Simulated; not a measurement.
# Fe(100) / 1 layer Ag(100) / Fe(100): resistance against film thickness

Wanted: interface resistance and thickness dependence for Fe(100) / 1 layer Ag(100) / Fe(100).

Program: an electronic-structure code. Level of theory: plane-wave DFT, PBEsol, PAW files, collinear spin; ballistic transport by layer matching (Landauer), zero bias; PAW set soft_1. Results are calculated unless marked as measured.

This is a report of a sequence of runs, with most program output left out.

### 1. The starting structure

The cell holds 14 atoms: 13 Fe and 1 Ag. Cell: a = 2.866 Å, b = 2.866 Å, c = 20.708 Å, α = 90.0°, β = 90.0°, γ = 90.0°. It derives from Fe and Ag. Regions: lead, 13 atoms (13 Fe); films, 1 atom (1 Ag). The structure is stacked along c, and the current runs across the ab planes.

### 2. With 1 layer

The film is laid into the lead at the lead's in-plane lattice, and the cell closes on the lead's own image. The mesh across the current, 26×26, is finer than the density's, because channels open and close sharply across the zone. Energies from -1 to 1 eV in steps of 0.036 eV cover the slope of the Fermi function at 300 K, so the program can form a conductance.

The input, input.yaml:

```yaml
crystal:
  lattice:
    - [2.8665, 0.0, 0.0]
    - [0.0, 2.8665, 0.0]
    - [0.0, 0.0, 20.708095251]
  atoms:
    - { symbol: Fe, position: [0.0, 0.0, 0.0346060317], spin: 3.0 }
    - { symbol: Fe, position: [0.5, 0.5, 0.103818095], spin: 3.0 }
    - { symbol: Fe, position: [0.0, 0.0, 0.1730301583], spin: 3.0 }
    - { symbol: Fe, position: [0.5, 0.5, 0.2422422217], spin: 3.0 }
    - { symbol: Fe, position: [0.0, 0.0, 0.311454285], spin: 3.0 }
    - { symbol: Fe, position: [0.5, 0.5, 0.3806663483], spin: 3.0 }
    - { symbol: Ag, position: [0.0, 0.0, 0.4653939683] }
    - { symbol: Fe, position: [0.5, 0.5, 0.5501215883], spin: 3.0 }
    - { symbol: Fe, position: [0.0, 0.0, 0.6193336517], spin: 3.0 }
    - { symbol: Fe, position: [0.5, 0.5, 0.688545715], spin: 3.0 }
    - { symbol: Fe, position: [0.0, 0.0, 0.7577577783], spin: 3.0 }
    - { symbol: Fe, position: [0.5, 0.5, 0.8269698417], spin: 3.0 }
    - { symbol: Fe, position: [0.0, 0.0, 0.896181905], spin: 3.0 }
    - { symbol: Fe, position: [0.5, 0.5, 0.9653939683], spin: 3.0 }
magnetization:
  spin_polarized: true
kpoints:
  mp_grid: { grid: [13, 13, 2] }
hamiltonian:
  xc: pbesol
  pseudopotentials: { kind: paw, paw: { folder: soft_1 }, xc_functional: pbe }
scf:
  occupations: { method: fermi_dirac, width: 0.1 }
output:
  transmission: { leads: [[0, 1]], kmesh: [26, 26], e_range: [-1.0, 1.0], de: 0.036 }
  write_potential: true
  write_density: true
  volumetric_format: npy
  elf: true
```

The run is started by

```
$ dft run input.yaml --threads 4 --pin off --max-ram 8192MiB --backend cpu --events-out ev --progress --plain --runs-dir out
```

The job ended after 12 min (4 threads of Arm Neoverse V1, shared host; peak memory 2.4 GiB; 43 min of CPU time).

This step gave:

| Property | Result |
| --- | --- |
| free energy | -65355.8963 eV |
| energy at zero smearing | -65355.6541 eV |
| Fermi energy | 17.52 eV |
| magnetization | 30.41 μB |
| absolute magnetization | 31.83 μB |
| cell area | 8.217 Å² |
| step of the lead's potential | 5.7 meV |
| ballistic conductance of the lead | 1.36e15 S/m² |
| estimated errors of the lead's conductance | 0, 2.9, 1.4 % (band edges, k-mesh, distance from neutral) |
| lead conductance per cell | 1.439 G₀ |
| conductance of the junction | 5.35e14 S/m² |
| junction conductance per cell | 0.5669 G₀ |
| estimated errors of the junction's conductance | 0.2, 0, 4.9, 104.1, 0.4 % (energy step, band edges, k-mesh, leads' steps, distance from neutral) |
| area resistance that the stack adds (contact term taken off, spin by spin) | 1.094 fΩ m² |

Per spin. The transmission, zone mean by energy, zero at the Fermi level:

```tsv
energy (eV)	T up	T down
-1.000	0.519	0.489
-0.928	0.587	0.504
-0.856	0.659	0.511
-0.784	0.801	0.571
-0.712	0.819	0.583
-0.676	0.855	0.577
-0.604	0.833	0.561
-0.532	0.834	0.529
-0.460	0.796	0.501
-0.388	0.833	0.474
-0.316	0.846	0.438
-0.244	0.843	0.424
-0.172	0.838	0.408
-0.100	0.872	0.317
-0.028	0.889	0.256
0.008	0.875	0.251
0.080	0.877	0.240
0.152	0.871	0.258
0.224	0.886	0.212
0.296	0.884	0.194
0.368	0.897	0.128
0.440	0.932	0.133
0.512	0.971	0.113
0.584	0.994	0.0990
0.656	0.993	0.125
0.692	1.00	0.131
0.764	1.00	0.145
0.836	1.00	0.157
0.908	0.998	0.166
0.980	1.01	0.169
```

Per spin. The open channels, zone mean by energy, zero at the Fermi level:

```tsv
energy (eV)	lead up	lead down
-1.000	2.78	2.38
-0.928	2.60	2.34
-0.856	2.78	2.64
-0.784	2.62	2.72
-0.712	2.43	2.64
-0.676	2.41	2.61
-0.604	2.38	2.44
-0.532	2.30	2.15
-0.460	2.29	2.00
-0.388	2.16	1.79
-0.316	2.22	1.44
-0.244	2.13	1.15
-0.172	2.14	1.04
-0.100	2.10	0.956
-0.028	2.06	0.920
0.008	1.94	0.896
0.080	1.82	0.867
0.152	1.40	0.891
0.224	1.24	0.879
0.296	1.08	0.908
0.368	0.990	0.926
0.440	1.02	1.01
0.512	1.07	1.01
0.584	1.09	1.09
0.656	1.10	1.28
0.692	1.12	1.34
0.764	1.12	1.59
0.836	1.12	1.83
0.908	1.14	2.07
0.980	1.15	2.15
```

Transmission over k1 and k2. At 0.0080 eV from the Fermi level, spin up.

Values, 12 rows by 16 columns, each cell a mean:
```
1.14 0.46 0.29 0.78 0.92 0.97 0.98 1.00 0.98 0.98 0.98 0.95 0.90 0.57 0.30 0.68
0.58 0.39 0.61 0.84 0.94 0.98 1.00 1.01 1.01 1.00 0.99 0.97 0.91 0.76 0.51 0.36
0.40 0.82 0.88 0.98 1.01 1.01 1.00 1.00 1.01 1.00 1.00 1.01 1.00 0.94 0.83 0.90
0.38 0.94 0.97 1.00 1.01 1.01 1.00 0.99 0.99 0.99 1.00 1.01 1.01 0.99 0.95 0.97
0.37 0.98 1.00 1.00 1.00 1.00 0.98 0.96 0.95 0.97 0.99 1.00 1.00 1.00 0.99 0.97
0.38 1.00 1.01 1.01 1.00 0.98 0.96 0.94 0.93 0.94 0.97 0.99 1.00 1.01 1.01 0.98
0.38 1.00 1.01 1.00 1.00 0.99 0.97 0.94 0.94 0.95 0.98 0.99 1.00 1.01 1.00 0.99
0.38 0.97 0.99 1.00 1.01 1.00 0.99 0.98 0.97 0.98 0.99 1.01 1.00 1.00 0.98 0.98
0.38 0.90 0.94 1.00 1.02 1.01 1.00 1.00 1.00 1.00 1.00 1.02 1.01 0.98 0.91 0.95
0.44 0.65 0.78 0.93 0.99 1.00 1.00 1.01 1.01 1.00 1.00 1.00 0.97 0.88 0.71 0.68
0.78 0.30 0.44 0.74 0.89 0.96 0.99 1.01 1.01 1.00 0.98 0.93 0.85 0.64 0.35 0.31
1.39 0.90 0.52 0.53 0.52 0.53 0.52 0.53 0.52 0.52 0.53 0.53 0.53 0.49 0.64 1.14
```
Columns: k1 (b1) from -0.5 to 0.462; rows upwards: k2 (b2) from -0.5 to 0.462.

Open channels over k1 and k2. At 0.0080 eV from the Fermi level, spin up.

Ten even steps from '0' (0.00) to '9' (4.00):
```
55222552222277722222552225
52225552222777772222555222
52255555222777772225555522
52555555522777772255555552
55555555522777772255555555
05555555552777772555555555
02255555555777775555555522
02225555555777775555555222
02222255555577755555522222
02222225555557555555222222
02777777755955595577777772
07777777775579755777777777
57777777777599957777777777
07777777775579755777777777
02777777755955595577777772
02222225555557555555222222
02222255555577755555522222
02225555555777775555555222
02255555555777775555555522
05555555552777772555555555
55555555522777772255555555
52555555522777772255555552
52255555222777772225555522
52225552222777772222555222
55222552222277722222552225
55555500000005000000055555
```
Columns: k1 (b1) from -0.5 to 0.462; rows upwards: k2 (b2) from -0.5 to 0.462.

Transmission over k1 and k2. At 0.0080 eV from the Fermi level, spin down.

Values, 12 rows by 16 columns, each cell a mean:
```
1.31 0.89 0.00 0.00 0.00 0.00 0.31 1.52 1.55 1.20 0.00 0.00 0.00 0.00 0.23 1.15
0.00 0.00 0.00 0.00 0.00 0.05 0.11 0.64 0.54 0.34 0.09 0.01 0.00 0.00 0.00 0.00
0.00 0.00 0.00 0.00 0.01 0.14 0.08 0.37 0.25 0.15 0.13 0.08 0.00 0.00 0.00 0.00
0.00 0.00 0.02 0.10 0.08 0.04 0.05 0.09 0.08 0.08 0.04 0.05 0.11 0.07 0.01 0.00
0.77 0.47 0.13 0.08 0.05 0.07 0.19 0.08 0.12 0.11 0.17 0.03 0.06 0.09 0.24 0.55
1.34 1.51 0.61 0.39 0.14 0.09 0.10 0.18 0.31 0.15 0.08 0.09 0.25 0.47 0.90 1.59
1.41 1.30 0.54 0.38 0.12 0.11 0.10 0.11 0.18 0.09 0.12 0.07 0.24 0.43 0.78 1.43
0.19 0.01 0.07 0.14 0.10 0.02 0.15 0.09 0.09 0.14 0.10 0.04 0.12 0.12 0.04 0.00
0.00 0.00 0.00 0.03 0.03 0.09 0.05 0.14 0.12 0.07 0.08 0.06 0.04 0.01 0.00 0.00
0.00 0.00 0.00 0.00 0.01 0.12 0.09 0.53 0.38 0.23 0.14 0.06 0.00 0.00 0.00 0.00
0.51 0.32 0.00 0.00 0.00 0.01 0.19 1.04 1.05 0.72 0.04 0.00 0.00 0.00 0.08 0.42
1.52 1.13 0.00 0.00 0.00 0.00 0.56 1.52 1.36 1.30 0.17 0.00 0.00 0.00 0.29 1.41
```
Columns: k1 (b1) from -0.5 to 0.462; rows upwards: k2 (b2) from -0.5 to 0.462.

Spin density in the ca plane at fractional y = 0.000, with atoms of Fe and Ag within 0.2 Å of it.

Values in e/Å³, 5 rows by 16 columns, each cell a mean:
```
1.4 0.0 0.8 1.1 0.0 1.2 0.7 0.0 0.0 0.0 0.0 0.5 1.5 0.0 0.8 1.1
0.1 0.0 0.0 0.1 0.0 0.1 0.0 0.0 0.0 0.0 0.0 0.0 0.1 0.0 0.0 0.1
0.0 0.0 0.0 0.0 0.0 0.0 0.0 0.0 0.0 0.0 0.0 0.0 0.0 0.0 0.0 0.0
0.3 0.0 0.1 0.2 0.0 0.2 0.1 0.0 0.0 0.0 0.0 0.1 0.3 0.0 0.1 0.2
2.3 0.0 1.3 1.7 0.0 1.9 1.2 0.0 0.0 0.0 0.0 0.7 2.4 0.0 1.2 1.8
```
Columns run along c (16.0 Å, from fractional 0.04 to 0.81 of the cell), rows up along a (2.9 Å). Atoms in or near the plane, at fractional coordinates: Fe at (0.17, 0.00), Fe at (0.31, 0.00), Ag at (0.47, 0.00), Fe at (0.62, 0.00), Fe at (0.76, 0.00).

Electrostatic potential energy in the ca plane at fractional y = 0.000, with atoms of Fe and Ag within 0.2 Å of it. With pseudopotentials it is smooth inside the atoms' cores, unlike the true potential.

Ten even steps from '0' (-41 eV) to '9' (20 eV), each cell a mean:
```
01599951015998400269997566579996101499951015
34799974358999743589998655689998534799974348
88999998889999988999999877899999888999998889
99999999999999999999999999999999999999999999
99999999999999999999999999999999999999999999
56899986579999865799999766799999756899986579
12699962126999511379997555589997212699962126
00489940005998300169996587579995000489940004
```
Columns run along c (16.0 Å, from fractional 0.04 to 0.81 of the cell; values clipped at the 3rd and 97th percentile), rows up along a (2.9 Å). Atoms in or near the plane, at fractional coordinates: Fe at (0.17, 0.00), Fe at (0.31, 0.00), Ag at (0.47, 0.00), Fe at (0.62, 0.00), Fe at (0.76, 0.00).

Valence density in the ca plane at fractional y = 0.000, with atoms of Fe and Ag within 0.2 Å of it. It is the smooth field of the valence electrons, not physical close to the nuclei.

Values in e/Å³, 5 rows by 16 columns, each cell a mean:
```
 9  0  5  7  0  7  4  0  5  7  0  3  9  0  5  7
 0  0  0  0  0  0  0  0  1  1  0  0  0  0  0  0
 0  0  0  0  0  0  0  0  0  0  0  0  0  0  0  0
 1  0  1  1  0  1  1  0  1  2  0  1  1  0  1  1
14  0  8 10  0 11  7  0  7  9  0  4 14  0  7 11
```
Columns run along c (16.0 Å, from fractional 0.04 to 0.81 of the cell), rows up along a (2.9 Å). Atoms in or near the plane, at fractional coordinates: Fe at (0.17, 0.00), Fe at (0.31, 0.00), Ag at (0.47, 0.00), Fe at (0.62, 0.00), Fe at (0.76, 0.00).

The lead's potential steps by 5.7 meV from period to period, small in itself. The program estimates the junction's conductance to 4.9 % from the k-mesh, 0.4 % from the leads' distance from neutral and 104 % from their steps; more lead layers would test the latter.

By hand: 1/G − 1/G_lead = 1/0.5346 − 1/1.357 = 1.13 fΩ m² with G in 10¹⁵ S/m²; the program, which takes the two spins apart, gives 1.09.

### 3. With 3 layers, k-mesh 13×13×1, film layers 3

The stack now holds 3 film layers; the k-mesh follows the cell, and the energies span -0.27 to 0.27 eV.

System of this step: Fe(100) / 3 layers Ag(100) / Fe(100). The cell holds 16 atoms: 13 Fe and 3 Ag. Cell: a = 2.866 Å, b = 2.866 Å, c = 24.860 Å, α = 90.0°, β = 90.0°, γ = 90.0°. It derives from Fe and Ag. Regions: lead, 13 atoms (13 Fe); films, 3 atoms (3 Ag). The structure is stacked along c, and the current runs across the ab planes.

The input, input.yaml:

```yaml
crystal:
  lattice:
    - [2.8665, 0.0, 0.0]
    - [0.0, 2.8665, 0.0]
    - [0.0, 0.0, 24.859785753]
  atoms:
    - { symbol: Fe, position: [0.0, 0.0, 0.0288266764], spin: 3.0 }
    - { symbol: Fe, position: [0.5, 0.5, 0.0864800293], spin: 3.0 }
    - { symbol: Fe, position: [0.0, 0.0, 0.1441333821], spin: 3.0 }
    - { symbol: Fe, position: [0.5, 0.5, 0.201786735], spin: 3.0 }
    - { symbol: Fe, position: [0.0, 0.0, 0.2594400879], spin: 3.0 }
    - { symbol: Fe, position: [0.5, 0.5, 0.3170934407], spin: 3.0 }
    - { symbol: Ag, position: [0.0, 0.0, 0.387671186] }
    - { symbol: Ag, position: [0.5, 0.5, 0.4711733236] }
    - { symbol: Ag, position: [0.0, 0.0, 0.5546754612] }
    - { symbol: Fe, position: [0.5, 0.5, 0.6252532064], spin: 3.0 }
    - { symbol: Fe, position: [0.0, 0.0, 0.6829065593], spin: 3.0 }
    - { symbol: Fe, position: [0.5, 0.5, 0.7405599121], spin: 3.0 }
    - { symbol: Fe, position: [0.0, 0.0, 0.798213265], spin: 3.0 }
    - { symbol: Fe, position: [0.5, 0.5, 0.8558666179], spin: 3.0 }
    - { symbol: Fe, position: [0.0, 0.0, 0.9135199707], spin: 3.0 }
    - { symbol: Fe, position: [0.5, 0.5, 0.9711733236], spin: 3.0 }
magnetization:
  spin_polarized: true
kpoints:
  mp_grid: { grid: [13, 13, 1] }
hamiltonian:
  xc: pbesol
  pseudopotentials: { kind: paw, paw: { folder: soft_1 }, xc_functional: pbe }
scf:
  occupations: { method: fermi_dirac, width: 0.1 }
output:
  transmission:
    leads: [[0, 1]]
    kmesh: [26, 26]
    e_range: [-0.27, 0.27]
    de: 0.036
  write_potential: true
  write_density: true
  volumetric_format: npy
```

Elapsed: 6.1 min, on 4 threads; peak memory 2 GiB; 22 min of CPU time.

Numbers from this step:

```
free energy                                                                : -80400.4806 eV
energy at zero smearing                                                    : -80400.2322 eV
Fermi energy                                                               : 17.46 eV
magnetization                                                              : 30.67 μB
absolute magnetization                                                     : 32.06 μB
step of the lead's potential                                               : 5.6 meV
estimated errors of the lead's conductance                                 : 0, 2.9, 1 % (band edges, k-mesh, distance from neutral)
lead conductance per cell                                                  : 1.445 G₀
conductance of the junction                                                : 4.65e14 S/m²
junction conductance per cell                                              : 0.4928 G₀
estimated errors of the junction's conductance                             : 0.3, 0.1, 5.9, 2.5, 0.2 % (energy step, band edges, k-mesh, leads' steps, distance from neutral)
area resistance that the stack adds (contact term taken off, spin by spin) : 1.326 fΩ m²
```

Per spin. The transmission, zone mean by energy, zero at the Fermi level:

```tsv
energy (eV)	T up	T down
-0.270	0.727	0.278
-0.234	0.732	0.240
-0.198	0.736	0.221
-0.162	0.741	0.191
-0.126	0.756	0.172
-0.090	0.794	0.148
-0.054	0.831	0.175
-0.018	0.821	0.172
0.018	0.822	0.145
0.054	0.827	0.218
0.090	0.832	0.183
0.126	0.836	0.165
0.162	0.841	0.145
0.198	0.827	0.141
0.234	0.835	0.144
0.270	0.841	0.145
```

The conductance of the junction is 4.6e14 S/m², 13 % under the 5.3e14 S/m² of the last finished run.

### 4. With 5 layers, k-mesh 13×13×1, film layers 5

The stack now holds 5 film layers; the k-mesh follows the cell, and the energies span -0.27 to 0.27 eV.

System of this step: Fe(100) / 5 layers Ag(100) / Fe(100). The cell holds 18 atoms: 13 Fe and 5 Ag. Its edges and angles: a = 2.866 Å, b = 2.866 Å, c = 29.011 Å, α = 90.0°, β = 90.0°, γ = 90.0°. It derives from Fe and Ag. Regions: lead, 13 atoms (13 Fe); films, 5 atoms (5 Ag). The structure is stacked along c, and the current runs across the ab planes.

input.yaml, the sections that differ from step 3:

```yaml
crystal:
  lattice:
    - [2.8665, 0.0, 0.0]
    - [0.0, 2.8665, 0.0]
    - [0.0, 0.0, 29.011476255]
  atoms:
    - { symbol: Fe, position: [0.0, 0.0, 0.0247014317], spin: 3.0 }
    - { symbol: Fe, position: [0.5, 0.5, 0.0741042952], spin: 3.0 }
    - { symbol: Fe, position: [0.0, 0.0, 0.1235071586], spin: 3.0 }
    - { symbol: Fe, position: [0.5, 0.5, 0.1729100221], spin: 3.0 }
    - { symbol: Fe, position: [0.0, 0.0, 0.2223128855], spin: 3.0 }
    - { symbol: Fe, position: [0.5, 0.5, 0.271715749], spin: 3.0 }
    - { symbol: Ag, position: [0.0, 0.0, 0.3321934582] }
    - { symbol: Ag, position: [0.5, 0.5, 0.4037460133] }
    - { symbol: Ag, position: [0.0, 0.0, 0.4752985683] }
    - { symbol: Ag, position: [0.5, 0.5, 0.5468511233] }
    - { symbol: Ag, position: [0.0, 0.0, 0.6184036783] }
    - { symbol: Fe, position: [0.5, 0.5, 0.6788813876], spin: 3.0 }
    - { symbol: Fe, position: [0.0, 0.0, 0.728284251], spin: 3.0 }
    - { symbol: Fe, position: [0.5, 0.5, 0.7776871145], spin: 3.0 }
    - { symbol: Fe, position: [0.0, 0.0, 0.8270899779], spin: 3.0 }
    - { symbol: Fe, position: [0.5, 0.5, 0.8764928414], spin: 3.0 }
    - { symbol: Fe, position: [0.0, 0.0, 0.9258957048], spin: 3.0 }
    - { symbol: Fe, position: [0.5, 0.5, 0.9752985683], spin: 3.0 }
# magnetization, kpoints, hamiltonian, scf, output: as in step 3
```

Wall time 6.8 min (4 threads); peak memory 2.5 GiB.

This step gave:

| Item | Value |
| --- | --- |
| free energy | -95445.1030 eV |
| energy at zero smearing | -95444.8495 eV |
| Fermi energy | 17.41 eV |
| magnetization | 30.57 μB |
| absolute magnetization | 32.04 μB |
| step of the lead's potential | 5.8 meV |
| estimated errors of the lead's conductance | 0, 2.9, 1.2 % (band edges, k-mesh, distance from neutral) |
| lead conductance per cell | 1.441 G₀ |
| conductance of the junction | 4.46e14 S/m² |
| junction conductance per cell | 0.4733 G₀ |
| estimated errors of the junction's conductance | 0.1, 0.2, 6.4, 2.4, 0.2 % (energy step, band edges, k-mesh, leads' steps, distance from neutral) |
| area resistance that the stack adds (contact term taken off, spin by spin) | 1.374 fΩ m² |

Per spin. Transmission, zone mean against energy, zero at the Fermi level:

```tsv
energy (eV)	T up	T down
-0.270	0.695	0.227
-0.234	0.704	0.216
-0.198	0.706	0.210
-0.162	0.722	0.185
-0.126	0.739	0.178
-0.090	0.773	0.167
-0.054	0.803	0.146
-0.018	0.817	0.118
0.018	0.826	0.139
0.054	0.824	0.123
0.090	0.835	0.0924
0.126	0.838	0.0918
0.162	0.839	0.0847
0.198	0.828	0.0988
0.234	0.842	0.0935
0.270	0.838	0.0966
```

The conductance of the junction is 4.5e14 S/m², 4.0 % under the 4.6e14 S/m² of the last finished run, within the error estimates, leads' steps apart, of 5.9 and 6.4 %.

### 5. With 7 layers, k-mesh 13×13×1, film layers 7

The stack now holds 7 film layers; the k-mesh follows the cell, and the energies span -0.27 to 0.27 eV.

System of this step: Fe(100) / 7 layers Ag(100) / Fe(100). The cell holds 20 atoms: 13 Fe and 7 Ag. Cell: a = 2.866 Å, b = 2.866 Å, c = 33.163 Å, α = 90.0°, β = 90.0°, γ = 90.0°. It derives from Fe and Ag. Regions: lead, 13 atoms (13 Fe); films, 7 atoms (7 Ag). The structure is stacked along c, and the current runs across the ab planes.

input.yaml, the sections that differ from step 4:

```yaml
crystal:
  lattice:
    - [2.8665, 0.0, 0.0]
    - [0.0, 2.8665, 0.0]
    - [0.0, 0.0, 33.163166757]
  atoms:
    - { symbol: Fe, position: [0.0, 0.0, 0.0216090642], spin: 3.0 }
    - { symbol: Fe, position: [0.5, 0.5, 0.0648271926], spin: 3.0 }
    - { symbol: Fe, position: [0.0, 0.0, 0.1080453211], spin: 3.0 }
    - { symbol: Fe, position: [0.5, 0.5, 0.1512634495], spin: 3.0 }
    - { symbol: Fe, position: [0.0, 0.0, 0.1944815779], spin: 3.0 }
    - { symbol: Fe, position: [0.5, 0.5, 0.2376997064], spin: 3.0 }
    - { symbol: Ag, position: [0.0, 0.0, 0.2906062227] }
    - { symbol: Ag, position: [0.5, 0.5, 0.3532011271] }
    - { symbol: Ag, position: [0.0, 0.0, 0.4157960314] }
    - { symbol: Ag, position: [0.5, 0.5, 0.4783909358] }
    - { symbol: Ag, position: [0.0, 0.0, 0.5409858401] }
    - { symbol: Ag, position: [0.5, 0.5, 0.6035807445] }
    - { symbol: Ag, position: [0.0, 0.0, 0.6661756488] }
    - { symbol: Fe, position: [0.5, 0.5, 0.7190821652], spin: 3.0 }
    - { symbol: Fe, position: [0.0, 0.0, 0.7623002936], spin: 3.0 }
    - { symbol: Fe, position: [0.5, 0.5, 0.8055184221], spin: 3.0 }
    - { symbol: Fe, position: [0.0, 0.0, 0.8487365505], spin: 3.0 }
    - { symbol: Fe, position: [0.5, 0.5, 0.8919546789], spin: 3.0 }
    - { symbol: Fe, position: [0.0, 0.0, 0.9351728074], spin: 3.0 }
    - { symbol: Fe, position: [0.5, 0.5, 0.9783909358], spin: 3.0 }
# magnetization, kpoints, hamiltonian, scf, output: as in step 4
```

Elapsed: 8.1 min, on 4 threads; peak memory 3.1 GiB.

This step gave:

* free energy: -110489.7168 eV
* energy at zero smearing: -110489.4573 eV
* Fermi energy: 17.37 eV
* magnetization: 30.66 μB
* absolute magnetization: 32.07 μB
* lead conductance per cell: 1.442 G₀
* conductance of the junction: 4.40e14 S/m²
* junction conductance per cell: 0.4668 G₀
* estimated errors of the junction's conductance: 0.2, 0.1, 6.2, 2.2, 0.4 % (energy step, band edges, k-mesh, leads' steps, distance from neutral)
* area resistance that the stack adds (contact term taken off, spin by spin): 1.400 fΩ m²

Per spin. The transmission, zone mean by energy, zero at the Fermi level:

```tsv
energy (eV)	T up	T down
-0.270	0.700	0.264
-0.234	0.709	0.259
-0.198	0.705	0.256
-0.162	0.719	0.213
-0.126	0.732	0.177
-0.090	0.763	0.140
-0.054	0.798	0.109
-0.018	0.810	0.130
0.018	0.818	0.119
0.054	0.816	0.112
0.090	0.829	0.0963
0.126	0.836	0.0925
0.162	0.840	0.0983
0.198	0.833	0.0933
0.234	0.847	0.0934
0.270	0.844	0.111
```

The conductance of the junction is 4.4e14 S/m², 1.4 % under the 4.5e14 S/m² of the last finished run, within the error estimates, leads' steps apart, of 6.4 and 6.2 %.

(Continued in part 2 of 2.)

[Logs are printed without paths, hosts, clocks, repeated set-up lines and the standing remarks that a program may print on its own settings, such as how far it seeks lower states.]

[Hosts, paths, dates, database ids (printed as entryN), source tags and the programs' standing remarks are cut or masked in the printed files.]
